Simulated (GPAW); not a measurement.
# Al2O2 monolayer: dipole along the normal against field, fitted and tested on a withheld row

System: Al2O2 monolayer, 2 O and 2 Al in the cell. Cell as run: a = 2.948, b = 2.948, c = 21.987 Å, angles 90.0, 90.0, 120.0°, 4 atoms. From the study “Screening of a field by Al2O2 monolayer”.

Method: GPAW, PAW setups; layer in a repeated cell with vacuum, relaxation of atoms and in-plane cell; induced dipole against applied field (GPAW 26.7.0). Settings shared by all rows: cutoff 500 eV. The levels nearest the Fermi level on the mesh lie 1.24 eV apart, so the slab is gapped there: the smearing puts the Fermi level inside the gap, and from either face the ionisation energy is the work function plus 0.61 eV. Both are Kohn-Sham levels on the mesh, and semilocal gaps are too small, so the affinity tends to come out too large and the ionisation energy too small. The layer's cell and atoms come from the relaxation; spin-orbit coupling and temperature are left out.

Results; the value marked ? is withheld:

| field (V/Å) | dipole along the normal (e·Å) |
| --- | --- |
| -0.2 | -0.0401 |
| -0.1 | -0.0200 |
| -0.05 | -0.0100 |
| 0 | ? |
| 0.05 | 0.0100 |
| 0.1 | 0.0200 |
| 0.2 | 0.0401 |
| 0.3 | 0.0601 |

Q: Fit the rows given and predict the dipole along the normal at field = 0 V/Å.

**Law.** In a weak field the induced dipole is proportional to the field, so the points should lie on a straight line whose intercept is the permanent dipole. In symbols, p = c0 + c1 F, with dipole along the normal in e·Å.

**Fit.** Least squares on 7 rows: the means are 0.0428571 for F and 0.00858571 for the value; the sums about the means are Sxx = 0.182143 and Sxy = 0.0364943. So c1 = Sxy/Sxx = 0.200361 and c0 = 0.00858571 − c1 × 0.0428571 = -1.1765e-6.

| field (V/Å) | computed | fit | computed − fit |
| --- | --- | --- | --- |
| -0.2 | -0.0401 | -0.04007 | -0.00003 |
| -0.1 | -0.0200 | -0.02004 | 0.00004 |
| -0.05 | -0.0100 | -0.01002 | 0.00002 |
| 0.05 | 0.0100 | 0.01002 | -0.00002 |
| 0.1 | 0.0200 | 0.02003 | -0.00003 |
| 0.2 | 0.0401 | 0.04007 | 0.00003 |
| 0.3 | 0.0601 | 0.06011 | -0.00001 |

The slope, 0.2 e Å²/V, is the response of the cell; times 14.40 eV Å it is a polarisability volume α of 2.89 Å³. Over the cell's area of 7.527 Å², 4πα/A = 4.82 Å, which in a slab model is d (1 − 1/ε).

**Prediction.** At field = 0 V/Å the law predicts 0.00000 e·Å. The computed value is 0.0003 e·Å, 0.00030 above the prediction. The row lies between fitted rows, so this is an interpolation. The miss is 11 times the rms residual of the fit, 0.00003.

Wall times in the study that this comes from, which may hold more runs than are used here (GPAW, whole script, PBE, AlO, 4 atoms, k-mesh 12×12, cutoff 500 eV): 8 runs, 16 to 60 s each, on 1 thread of Arm Neoverse V2, shared host.

[Hosts, paths, dates, database ids (printed as entryN), source tags and the programs' standing remarks are cut or masked in the printed files.]
